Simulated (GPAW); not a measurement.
Two runs on CaSe (honeycomb monolayer).

The cell holds 2 atoms: 1 Ca and 1 Se. Its edges and angles: a = 4.683 Å, b = 4.683 Å, c = 11.400 Å, α = 90.0°, β = 90.0°, γ = 120.0°. Vacuum lies along c.

```xyz
2
Lattice="4.6831 0.0000 0.0000 -2.3416 4.0557 0.0000 0.0000 0.0000 11.4000" Properties=species:S:1:pos:R:3
Ca    0.0000    2.7038    5.6868
Se    2.3416    1.3519    5.7135
```

The structure was relaxed with LDA. The runs that relaxed it are not among those shown.

The first (GPAW, one-shot HSE06 on LDA, PAW, 6×6×1 mesh, static) moved the gap on the mesh from 2.99 eV to 4.01 eV.

Q: What gap does the second give (GPAW, G0W0 on LDA, PAW, 6×6×1 mesh, 163 bands, screening to 48 eV, full frequency, Hilbert transform)?

5.39 eV, that is +1.37 eV from the first. The hybrid holds a fixed share of exchange, while G0W0 computes the screening of this system.

These stock PAW sets were not made for GW; the filled d or f shell of Se lies in the frozen core, which bears on start and correction.

In the G0W0 run levels were corrected at 2 k points alone, so a gap called «on the mesh» is the least over those, and an edge elsewhere would be missed.

Wall times in the study that this comes from, which may hold more runs than are used here (GPAW, CaSe, 2 atoms, cutoff 450 eV), on shared hosts:

| run | level | k-mesh | bands | screening cutoff | frequencies | hardware | wall time |
| --- | --- | --- | --- | --- | --- | --- | --- |
| SCF | LDA | 9×9×1 | – | – | – | 8 MPI ranks of Arm Neoverse V1 | 16 s |
| states at fixed density | LDA | 6×6×1 | 361 | – | – | 7 MPI ranks of Arm Neoverse V1 | 2.2 min |
| G0W0 | LDA | 6×6×1 | 163 | 48 eV | full frequency | 8 MPI ranks of Arm Neoverse V1 | 43 s |
| hybrid levels | HSE06 on LDA | 6×6×1 | – | – | – | 8 MPI ranks of Arm Neoverse V1 | 3.2 s |

Each time is that of one step. Some steps read the files of earlier runs, which need not all be listed here.

[Paths, hosts, dates, memory and timing lines, banners, echoed tables and standing remarks are left out of the program output.]

[Logs are printed without paths, hosts, clocks, repeated set-up lines and the standing remarks that a program may print on its own settings, such as how far it seeks lower states.]

[Runs of the session that timed out or met a known fault of the program may be left out.]

[Hosts, paths, dates, database ids (printed as entryN), source tags and the programs' standing remarks are cut or masked in the printed files.]
